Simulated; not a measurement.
# V2NO2 MXene monolayer in a perpendicular field, part 2 of 3

What dipole does a perpendicular field induce in the V2NO2 MXene monolayer? A positive field points along +c.

Plane-wave DFT, PBE-D3(BJ), built-in PAW.

So far. Step 2 (Relaxation): The lattice constant a goes from 2.941 to 2.885 Å.

### 3. Atoms held, field 0

A sawtooth potential applies the field, turning back in the middle of the vacuum. With the dipole correction the typed value is the field outside the slab. The induced dipole is small, so the SCF threshold is tight.

The cell differs from the one that the last finished run ended in (c 40.172 → 22.320 Å).

Input file input.yaml:

```yaml
crystal:
  lattice:
    - [2.8847343716, 0.0, 0.0]
    - [-1.4423671858, 2.498253249, 0.0]
    - [0.0, 0.0, 22.3199339221]
  atoms:
    - { symbol: O, position: [0.3333333333, 0.6666666667, 0.4032270002] }
    - { symbol: V, position: [0.6666666667, 0.3333333333, 0.4479877602], spin: 0.13 }
    - { symbol: "N", position: [0.0, 0.0, 0.5] }
    - { symbol: V, position: [0.3333333333, 0.6666666667, 0.5520122398], spin: 0.13 }
    - { symbol: O, position: [0.6666666667, 0.3333333333, 0.5967729998] }
magnetization:
  spin_polarized: true
kpoints:
  mp_grid: { grid: [18, 18, 1] }
  band_path:
    path: [[0, 0, 0], [0.5, 0, 0], [0.33333333, 0.33333333, 0], [0, 0, 0]]
    npoints: 16
hamiltonian:
  xc: pbe
  dispersion: d3bj
scf:
  occupations: { method: fermi_dirac, width: 0.05 }
  convergence: { dr2_threshold: 1.0e-10 }
efield:
  axis: 3
  dipole_correction: true
  ramp_position: 0.97
  ramp_width: 0.06
  amplitude: 0
output:
  dos: { projected: true, e_range: [-6, 5] }
  bader: true
  write_potential: true
  write_density: true
  volumetric_format: npy
  elf: true
```

Command:

```
> dft run input.yaml --threads 2 --pin off --max-ram 3072MiB --backend cpu --events-out ev --progress --plain --runs-dir out
```

Numbers of over 12 decimals in the logs are rounded to 6 here.

The program printed:

```text
[...]
Crystal: 5 atoms, lattice volume = 160.855 Å³
Basis set: ecut = 420 eV, 3111 PW (Γ)
Bands: 27, of which v1, the nominal top of the filled ones, is band 22 counted from 1 (21 counted from 0)
Symmetry: 6 space group operations
k-points: 37 of 324 (time reversal used)
[...]
Starting moments: Σ|m| = 0.26 μB on 2 of 5 sites
[...]
SCF iter   1: F=—  HF=-7356.540087 eV  |F-HF|=—  |Δ(HF+E_count)|=         —  Δρ=6.38e-2 (↑6.38e-2 ↓5.99e-2)  dr2=2.62e1  dr2_m=1.79e-2  M=0.020 μB ∫|m|=0.038 μB  β_m=0.33  ethr=3.10e-3  p=0.000 e·Å  D=1.20e-13 V/Å  ΔV_dip=-0.00 eV  dr2_dipole=5.62e-8  V_vac-E_F(+/−)=7.67/7.67 eV  ⟨swp⟩=9.6  Hψ=11020  notcnv=0
[...]
efield: sawtooth ramp at fractional position 0.9700 (set: `efield.ramp_position`, or a place that a band, a saddle search or an elastic batch's reference lends), width 0.0600; the density the first Hamiltonian is built on has a dipole p = 0.000 e·Å; the dipole correction subtracts the counter field D = 1.20e-13 V/Å, which shifts the + side's vacuum level by -0.00 eV against the − side's; the planar-averaged density in the ramp window peaks in size at 1.6e-6 e/Å³
[...]
SCF iter   2: F=—  HF=-7350.530121 eV  |F-HF|=—  |Δ(HF+E_count)|=    6.01e0  Δρ=3.17e-2 (↑3.17e-2 ↓2.90e-2)  dr2=6.83e0  dr2_m=7.66e-3  M=0.025 μB ∫|m|=0.041 μB  β_m=0.44  ethr=3.10e-3  p=-0.000 e·Å  D=-3.96e-5 V/Å  ΔV_dip=0.00 eV  dr2_dipole=2.07e-7  V_vac-E_F(+/−)=6.99/6.99 eV  ⟨swp⟩=4.1  Hψ=5969  notcnv=0
density mixer auto → msr1: a metal under ldos (density of states about μ 1.75 of a free-electron gas's, 14 screened modes)
SCF iter   3: F=—  HF=-7348.322612 eV  |F-HF|=—  |Δ(HF+E_count)|=    2.21e0  Δρ=6.89e-3 (↑6.66e-3 ↓6.89e-3)  dr2=1.59e-1  dr2_m=1.67e-4  M=0.052 μB ∫|m|=0.059 μB  β_m=0.61  ethr=3.10e-3  p=-0.000 e·Å  D=-1.41e-5 V/Å  ΔV_dip=0.00 eV  dr2_dipole=2.70e-8  V_vac-E_F(+/−)=6.42/6.42 eV  ⟨swp⟩=4.0  Hψ=5801  notcnv=0
[...]
SCF iter  38: F=-7348.484698 eV  HF=-7348.486227 eV  |F-HF|=1.53e-3  |Δ(HF+E_count)|=   1.77e-3  Δρ=2.69e-3 (↑2.65e-3 ↓2.69e-3)  dr2=3.27e-5  dr2_m=1.05e-2  M=0.023 μB ∫|m|=1.300 μB  ethr=4.95e-12  p=0.000 e·Å  D=1.85e-4 V/Å  ΔV_dip=-0.00 eV  dr2_dipole=5.27e-7  V_vac-E_F(+/−)=6.28/6.29 eV  ⟨swp⟩=5.5  Hψ=19635  notcnv=0
[...]
iteration 38: the SCF's residuals had fallen too slowly under its mixing. It goes on by minimising its free energy, and can end on another state than longer mixing would; under `scf.algorithm: density_mixing` no SCF does so, but by `scf.convergence.dm_fallback`
SCF iter  39: F=—  HF=-7348.486522 eV  |F-HF|=—  |Δ(HF+E_count)|=   2.95e-4  Δρ=3.66e-4 (↑3.66e-4 ↓3.00e-4)  dr2=3.32e-4  dr2_m=8.24e-5  M=0.001 μB ∫|m|=1.484 μB  ethr=4.95e-12  p=0.000 e·Å  D=9.23e-5 V/Å  ΔV_dip=-0.00 eV  dr2_dipole=2.89e-7  V_vac-E_F(+/−)=6.29/6.30 eV  ⟨swp⟩=5.4  Hψ=26249  notcnv=0
[...]
SCF iter  46: F=-7348.486565 eV  HF=-7348.486565 eV  |F-HF|=3.64e-12  |Δ(HF+E_count)|=  3.64e-12  Δρ=6.03e-8 (↑2.93e-8 ↓6.03e-8)  dr2=1.03e-11  dr2_m=1.41e-12  M=-0.000 μB ∫|m|=1.526 μB  ethr=1.00e-12  p=-0.000 e·Å  D=-2.72e-8 V/Å  ΔV_dip=0.00 eV  dr2_dipole=4.86e-13  V_vac-E_F(+/−)=6.30/6.30 eV  ⟨swp⟩=1.0  Hψ=4294  notcnv=0
SCF 1 converged in 46 iterations: F = -7348.486565 eV  dr2 = 1.03e-11
[...]
at 20 of the mixer's solves, the last at iteration 36, it left a direction of its history that read negative out of its fit and stepped the other way along it
WARN: the starting moments were not kept: 1 of 2 ended reversed and 1 kept their direction, counting a site from 0.1 of the cell's largest site moment. The largest reversed, site 3 (counted from 0, in the order of the report's site_moments_mub), started with +0.13 μB and closes at -5.6e-1 μB in its sphere. The net magnetisation is 2.0e-7 μB in size, at most 0.1 of the 0.26 μB that the starting moments add up to as ve [...]
[...]
NSCF: frozen V_eff on 49 k-points
efield: sawtooth ramp at fractional position 0.9700 (kept from the solve that this one continues, or follows in the run), width 0.0600; the density the first Hamiltonian is built on has a dipole p = -0.000 e·Å; the dipole correction subtracts the counter field D = -2.72e-8 V/Å, which shifts the + side's vacuum level by +0.00 eV against the − side's; the planar-averaged density in the ramp window peaks in size at 1.2e-6 e/Å³
SCF converged after 46 iterations
Magnetization: -0.0000 μB (21.5000 up, 21.5000 down)
Absolute magnetization: 1.5258 μB (∫|ρ↑−ρ↓|, with the PAW one-centre terms)
[...]
Per-site moments (μB) at R_I (Å): [(0.00853304, 0.801144), (0.558977, 0.801144), (-4.841152731102014e-8, 0.837447), (-0.558977, 0.801144), (-0.0085331, 0.801144)]
Free energy (F): -7348.486565 eV
[...]
Internal energy: -7348.457297 eV  (E = F + TS)
E sigma→0 (E₀):  -7348.471931 eV
Entropy (-TS):   -0.029269 eV (-5.854 meV/atom)
Fermi energy:    -0.426249 eV
Dipole field:    D = -0.000001 V/Å  (p = -0.000001 e·Å, saw-weighted, corrected)
Work function:   Φ+ = 6.3014 eV   Φ− = 6.3014 eV
Levels:          The Fermi level and band energies are counted from a zero that moves with the ramp; work functions are not
[...]
--- Band table (eV; the first three rows and the last of 74) ---
  k-point 0 ↑: bands = [... 18 lower, -2.8339, -2.8339, -1.5550, -1.5550, -0.4818, -0.1329, -0.1329, 1.0879, ... 1 higher]
  k-point 1 ↑: bands = [... 18 lower, -3.0727, -3.0184, -1.4393, -1.3794, -0.5179, -0.1126, -0.0455, 1.0738, ... 1 higher]
  k-point 2 ↑: bands = [... 18 lower, -3.3808, -2.9135, -1.3606, -1.0633, -0.4529, -0.0219, 0.1021, 1.0413, ... 1 higher]
  k-point 36 ↓: bands = [... 18 lower, -4.4536, -4.3719, -0.6713, -0.5849, -0.0322, 0.4494, 0.9125, 1.0597, ... 1 higher]
--- Bader charges: 5 sites ---
  site symbol  charge [e]  shift [e]    m [muB]
     0      O     -1.0344     0.0013     0.0352
     1      V      1.8428     0.0015     0.6821
     2      N     -1.6168     0.0002     0.0000
     3      V      1.8428     0.0015    -0.6821
     4      O     -1.0344     0.0013    -0.0352
  estimated error of the sums over rays = 6.3e-4 e
```

It took 2.2 min on 2 threads of Intel Xeon Platinum 8488C (Sapphire Rapids), shared host; peak memory 1 GiB; 4.3 min of CPU time.

Numbers from this step:

```yaml
energy_at_zero_smearing: -7348.4719 eV
site_moments: 0.008533, 0.5590, -4.84e-8, -0.5590, -0.008533 μB
work_function_upper_face: 6.301 eV
dipole_along_the_normal: -9.54e-7 e·Å
```

Running mean over a fixed 2.5 Å (it still follows the layers) of the planar mean; the ramp of the sawtooth is left out. Electron's electrostatic potential energy less the Fermi level against z:

z (Å), electron's electrostatic potential energy less the Fermi level (eV) and a bar from the least value:
```
      3.0        6.3 ##############################
      3.5        6.3 ##############################
      4.0        6.3 ##############################
      4.5        6.3 ##############################
      5.0        6.3 ##############################
      5.5        6.3 ##############################
      6.0        6.3 ##############################
      6.5        6.3 ##############################
      7.0        6.1 ##############################
      7.5        4.9 ############################
      8.0        2.0 #######################
      8.5       -1.6 #################
      9.0       -5.4 ###########
      9.5       -8.8 #####
     10.0      -11.2 #
     10.5      -11.8 
     11.0      -11.8 
     11.5      -11.7 
     12.0      -11.7 
     12.5      -10.5 ##
     13.0       -7.6 #######
     13.5       -4.1 #############
     14.0       -0.3 ###################
     14.5        3.2 #########################
     15.0        5.6 #############################
     15.5        6.2 ##############################
     16.0        6.3 ##############################
     16.5        6.3 ##############################
     17.0        6.3 ##############################
     17.5        6.3 ##############################
     18.0        6.3 ##############################
     18.5        6.3 ##############################
     19.0        6.3 ##############################
```

The density of states has structure finer than the step of the table below, so its rows give means over 0.25 eV, whole bins alone (the curve runs from -6 to 1.8 eV). Peaks (eV: height): total -5.890: 15.7, -4.620: 12.3, -3.350: 22.6, 0.420: 10.2, 0.810: 23.7, 1.250: 10.8, 1.440: 39.8; up = down -5.890: 7.87, -4.620: 6.13, -3.350: 11.3, 0.420: 5.10, 0.810: 11.8, 1.250: 5.42, 1.440: 19.9.

The density of states by energy, zero at the Fermi level; means over each step; values in states/eV a cell:

| energy (eV) | total | up = down |
| --- | --- | --- |
| -5.75 | 4.13 | 2.07 |
| -5.50 | 3.40 | 1.70 |
| -5.25 | 2.83 | 1.42 |
| -5.00 | 2.16 | 1.08 |
| -4.75 | 3.63 | 1.81 |
| -4.50 | 7.50 | 3.75 |
| -4.25 | 5.36 | 2.68 |
| -4.00 | 4.01 | 2.00 |
| -3.75 | 3.74 | 1.87 |
| -3.50 | 2.65 | 1.32 |
| -3.25 | 3.49 | 1.74 |
| -3.00 | 0.953 | 0.476 |
| -2.75 | 0.866 | 0.433 |
| -2.50 | 1.20 | 0.602 |
| -2.25 | 0 | 0 |
| -2.00 | 0 | 0 |
| -1.75 | 0 | 0 |
| -1.50 | 0 | 0 |
| -1.25 | 1.36 | 0.680 |
| -1.00 | 3.66 | 1.83 |
| -0.75 | 2.35 | 1.17 |
| -0.50 | 1.45 | 0.727 |
| -0.25 | 1.35 | 0.675 |
| 0.00 | 3.78 | 1.89 |
| 0.25 | 5.17 | 2.59 |
| 0.50 | 6.53 | 3.27 |
| 0.75 | 8.29 | 4.15 |
| 1.00 | 1.79 | 0.894 |
| 1.25 | 4.57 | 2.28 |
| 1.50 | 8.78 | 4.39 |

Projected DOS per atom over height of the atomic layer and energy from the Fermi level. Layers: O V N V O from below.

Ten even steps from '0' (0.00 states/eV) to '9' (3.16 states/eV), each cell a mean:
```
02020
09190
06160
08180
07070
02020
01010
04040
01010
00000
00000
00000
10101
00000
30203
30103
41114
71017
41014
21012
21112
43434
```
Columns: height of the atomic layer (Å) from 9 to 13.3 (not evenly spaced); rows upwards: energy from the Fermi level (eV) from -5.96 to 1.78.

Projected DOS per atom, spin up over height of the atomic layer and energy from the Fermi level. Layers: O V N V O from below.

Ten even steps from '_' (0.00 states/eV) to '@' (2.77 states/eV), each cell a mean:
```
______::__
__..__@@__
__--__--__
__++__==__
__++__::__
__::______
__..______
__--__..__
__..______
__________
__________
__________
__________
__________
..__..__::
..__..__::
::______::
--..__..==
::..____::
..______..
..____....
::::::..::
```
Columns: height of the atomic layer (Å) from 9 to 13.3 (not evenly spaced); rows upwards: energy from the Fermi level (eV) from -5.96 to 1.78.

Projected DOS per atom, spin down over height of the atomic layer and energy from the Fermi level. Layers: O V N V O from below.

Values in states/eV, 22 rows by 5 columns, each cell a mean:
```
0.06 0.64 0.07 0.05 0.01
0.20 2.77 0.26 0.39 0.06
0.05 0.89 0.19 1.06 0.12
0.12 1.20 0.16 1.40 0.18
0.07 0.74 0.10 1.48 0.11
0.04 0.23 0.06 0.71 0.10
0.03 0.10 0.04 0.49 0.06
0.11 0.32 0.07 0.95 0.20
0.10 0.16 0.02 0.40 0.16
0.00 0.00 0.00 0.00 0.00
0.00 0.00 0.00 0.00 0.00
0.02 0.00 0.02 0.00 0.02
0.18 0.02 0.17 0.03 0.17
0.14 0.03 0.13 0.04 0.13
0.58 0.08 0.36 0.10 0.49
0.58 0.12 0.31 0.12 0.48
0.81 0.22 0.25 0.22 0.72
1.26 0.32 0.14 0.31 1.10
0.61 0.26 0.05 0.31 0.79
0.40 0.17 0.12 0.17 0.37
0.51 0.29 0.19 0.24 0.36
0.64 0.53 0.70 0.63 0.72
```
Columns: height of the atomic layer (Å) from 9 to 13.3 (not evenly spaced); rows upwards: energy from the Fermi level (eV) from -5.96 to 1.78.

Deep bands are left out, so band numbers here count from the lowest band kept and differ from the log's. Electronic bands along the path, in eV, zero at the Fermi level; # counts the bands kept:

| point | up #10 | up #11 | up #12 | up #13 | down #10 | down #11 | down #12 | down #13 |
| --- | --- | --- | --- | --- | --- | --- | --- | --- |
| Γ | -1.13 | -1.13 | -0.06 | 0.29 | -1.13 | -1.13 | -0.06 | 0.29 |
| halfway | -1.06 | -0.16 | 0.49 | 0.71 | -1.06 | -0.16 | 0.49 | 0.71 |
| M | -1.33 | 0.26 | 0.34 | 0.82 | -1.33 | 0.26 | 0.34 | 0.82 |
| halfway | -0.79 | 0.20 | 0.37 | 0.81 | -0.79 | 0.20 | 0.37 | 0.81 |
| K | -0.25 | -0.16 | 0.39 | 0.88 | -0.25 | -0.16 | 0.39 | 0.88 |
| halfway | -0.80 | -0.13 | 0.56 | 0.83 | -0.80 | -0.13 | 0.56 | 0.83 |
| Γ | -1.13 | -1.13 | -0.06 | 0.29 | -1.13 | -1.13 | -0.06 | 0.29 |

Site moment by atom:

| atom | site moment (μB) |
| --- | --- |
| O1 | 0.009 |
| V2 | 0.559 |
| N3 | 0.000 |
| V4 | -0.559 |
| O5 | -0.009 |

Spin density in the ca plane at fractional y = 0.333, with atoms of V and O within 0.2 Å of it.

Ten even steps from '0' (-0.07 e/Å³) to '9' (0.73 e/Å³), each cell a mean:
```
00000000000000000000011221100000000000000000
00000000000000000000113663110000000000000000
00000000000000000000114995110000000000000000
00000000000000000000112553110000000000000000
00000000000000000000011221100000000000000000
00000000000000000000000110000000000000000000
00000000000000000000000000000000000000000000
00000000000000000000001111000000000000000000
```
Columns run along c (16.0 Å, from fractional 0.07 to 0.78 of the cell), rows up along a (2.9 Å). Atoms in or near the plane, at fractional coordinates: V at (0.45, 0.67), O at (0.60, 0.67).

ELF in the ca plane at fractional y = 0.333, with atoms of V and O within 0.2 Å of it. It is the smooth field of the valence electrons, not physical close to the nuclei.

Ten even steps from '0' (0.00) to '9' (0.84), each cell a mean:
```
00000000000000002322552242125898631000000000
00000000000000000016886111148889852000000000
00000000000000000028887211158569952000000000
00000000000000000115885121148889841000000000
00000000000000012332342342114787520000000000
00000000000000025764113673111232100000000000
00000000000000136885225873121000000000000000
00000000000000025663113663111343100000000000
```
Columns run along c (16.0 Å, from fractional 0.12 to 0.83 of the cell), rows up along a (2.9 Å). Atoms in or near the plane, at fractional coordinates: V at (0.45, 0.67), O at (0.60, 0.67).

Valence density in the ca plane at fractional y = 0.333, with atoms of V and O within 0.2 Å of it. It is the smooth field of the valence electrons, not physical close to the nuclei.

Ten steps, logarithmic in the rise over the least value, from '0' (0 e/Å³) to '9' (13 e/Å³), each cell a mean:
```
00000000000000000001124664322223553100000000
00000000000000000000136997321235776310000000
00000000000000000000137997421135887310000000
00000000000000000000126886321235775310000000
00000000000000000001224554322223443100000000
00000000000000000001233223333333221000000000
00000000000000000001333223343343210000000000
00000000000000000001233223333333221000000000
```
Columns run along c (16.0 Å, from fractional 0.07 to 0.78 of the cell), rows up along a (2.9 Å). Atoms in or near the plane, at fractional coordinates: V at (0.45, 0.67), O at (0.60, 0.67).

The work function of the upper face is 6.30 eV.

### 4. Single point, field 0.1 V/Å

input.yaml, as its differences from that of step 3:

```diff
@@ -29,6 +29,4 @@
   ramp_width: 0.06
-  amplitude: 0
+  amplitude: 0.1
 output:
-  dos: { projected: true, e_range: [-6, 5] }
-  bader: true
   write_potential: true
@@ -36,2 +34 @@
   volumetric_format: npy
-  elf: true
```

The program printed:

```text
[...]
Crystal: 5 atoms, lattice volume = 160.855 Å³
Basis set: ecut = 420 eV, 3111 PW (Γ)
Bands: 27, of which v1, the nominal top of the filled ones, is band 22 counted from 1 (21 counted from 0)
Symmetry: 6 space group operations
k-points: 37 of 324 (time reversal used)
[...]
Starting moments: Σ|m| = 0.26 μB on 2 of 5 sites
[...]
k-point 1 ↑: bands = [... 18 lower, -3.0729, -3.0188, -1.4409, -1.3810, -0.5209, -0.1145, -0.0476, 1.0728, ... 1 higher]
  k-point 2 ↑: bands = [... 18 lower, -3.3812, -2.9136, -1.3624, -1.0649, -0.4554, -0.0238, 0.0997, 1.0403, ... 1 higher]
  k-point 36 ↓: bands = [... 18 lower, -4.4467, -4.3804, -0.6696, -0.5833, -0.0300, 0.4516, 0.9138, 1.0600, ... 1 higher]
[key lines of the parts left out:]
SCF converged after 38 iterations
Magnetization: 0.0073 μB (21.5036 up, 21.4964 down)
Free energy (F): -7348.487642 eV
Fermi energy:    -0.426446 eV
Dipole field:    D = 0.024221 V/Å  (p = 0.021531 e·Å, saw-weighted, corrected)
```

Elapsed: 92 s, on 2 threads; peak memory 1 GiB; 3 min of CPU time.

The dipole is 0.0215 e·Å.

### 5. Atoms held, field -0.1 V/Å

input.yaml, as its differences from that of step 4:

```diff
@@ -29,3 +29,3 @@
   ramp_width: 0.06
-  amplitude: 0.1
+  amplitude: -0.1
 output:
```

The program printed:

```text
[...]
Crystal: 5 atoms, lattice volume = 160.855 Å³
Basis set: ecut = 420 eV, 3111 PW (Γ)
Bands: 27, of which v1, the nominal top of the filled ones, is band 22 counted from 1 (21 counted from 0)
Symmetry: 6 space group operations
k-points: 37 of 324 (time reversal used)
[...]
Starting moments: Σ|m| = 0.26 μB on 2 of 5 sites
[...]
k-point 1 ↑: bands = [... 18 lower, -3.0729, -3.0188, -1.4409, -1.3810, -0.5209, -0.1145, -0.0476, 1.0728, ... 1 higher]
  k-point 2 ↑: bands = [... 18 lower, -3.3812, -2.9136, -1.3624, -1.0649, -0.4554, -0.0238, 0.0997, 1.0403, ... 1 higher]
  k-point 36 ↓: bands = [... 18 lower, -4.4467, -4.3804, -0.6696, -0.5833, -0.0300, 0.4516, 0.9138, 1.0600, ... 1 higher]
[key lines of the parts left out:]
SCF converged after 38 iterations
Magnetization: 0.0073 μB (21.5036 up, 21.4964 down)
Free energy (F): -7348.487642 eV
Fermi energy:    -0.426447 eV
Dipole field:    D = -0.024220 V/Å  (p = -0.021530 e·Å, saw-weighted, corrected)
```

Run time: 89 s. Hardware: 2 threads; peak memory 1 GiB.

The dipole is -0.0215 e·Å.

### 6. Atoms held, field 0.5 V/Å

input.yaml, as its differences from that of step 5:

```diff
@@ -29,3 +29,3 @@
   ramp_width: 0.06
-  amplitude: -0.1
+  amplitude: 0.5
 output:
```

The program printed:

```text
[...]
Crystal: 5 atoms, lattice volume = 160.855 Å³
Basis set: ecut = 420 eV, 3111 PW (Γ)
Bands: 27, of which v1, the nominal top of the filled ones, is band 22 counted from 1 (21 counted from 0)
Symmetry: 6 space group operations
k-points: 37 of 324 (time reversal used)
[...]
Starting moments: Σ|m| = 0.26 μB on 2 of 5 sites
[...]
k-point 1 ↑: bands = [... 18 lower, -3.0767, -3.0241, -1.4513, -1.3913, -0.5367, -0.1258, -0.0601, 1.0648, ... 1 higher]
  k-point 2 ↑: bands = [... 18 lower, -3.3865, -2.9177, -1.3735, -1.0750, -0.4693, -0.0353, 0.0859, 1.0325, ... 1 higher]
  k-point 36 ↓: bands = [... 18 lower, -4.4199, -4.4161, -0.6664, -0.5811, -0.0254, 0.4564, 0.9152, 1.0575, ... 1 higher]
[key lines of the parts left out:]
SCF converged after 32 iterations
Magnetization: 0.0364 μB (21.5182 up, 21.4818 down)
Free energy (F): -7348.513482 eV
Fermi energy:    -0.431216 eV
Dipole field:    D = 0.121144 V/Å  (p = 0.107690 e·Å, saw-weighted, corrected)
```

Wall time 46 s (2 threads); peak memory 0.76 GiB.

The dipole is 0.108 e·Å.

(Part 2 of 3 ends here.)

[Logs are printed without paths, hosts, clocks, repeated set-up lines and the standing remarks that a program may print on its own settings, such as how far it seeks lower states.]

[Hosts, paths, dates, database ids (printed as entryN), source tags and the programs' standing remarks are cut or masked in the printed files.]

[Maps of the electrostatic potential energy from the program leave out the sawtooth potential of an applied field or a dipole correction, so their vacuum need not be flat; planar profiles and work functions include it.]
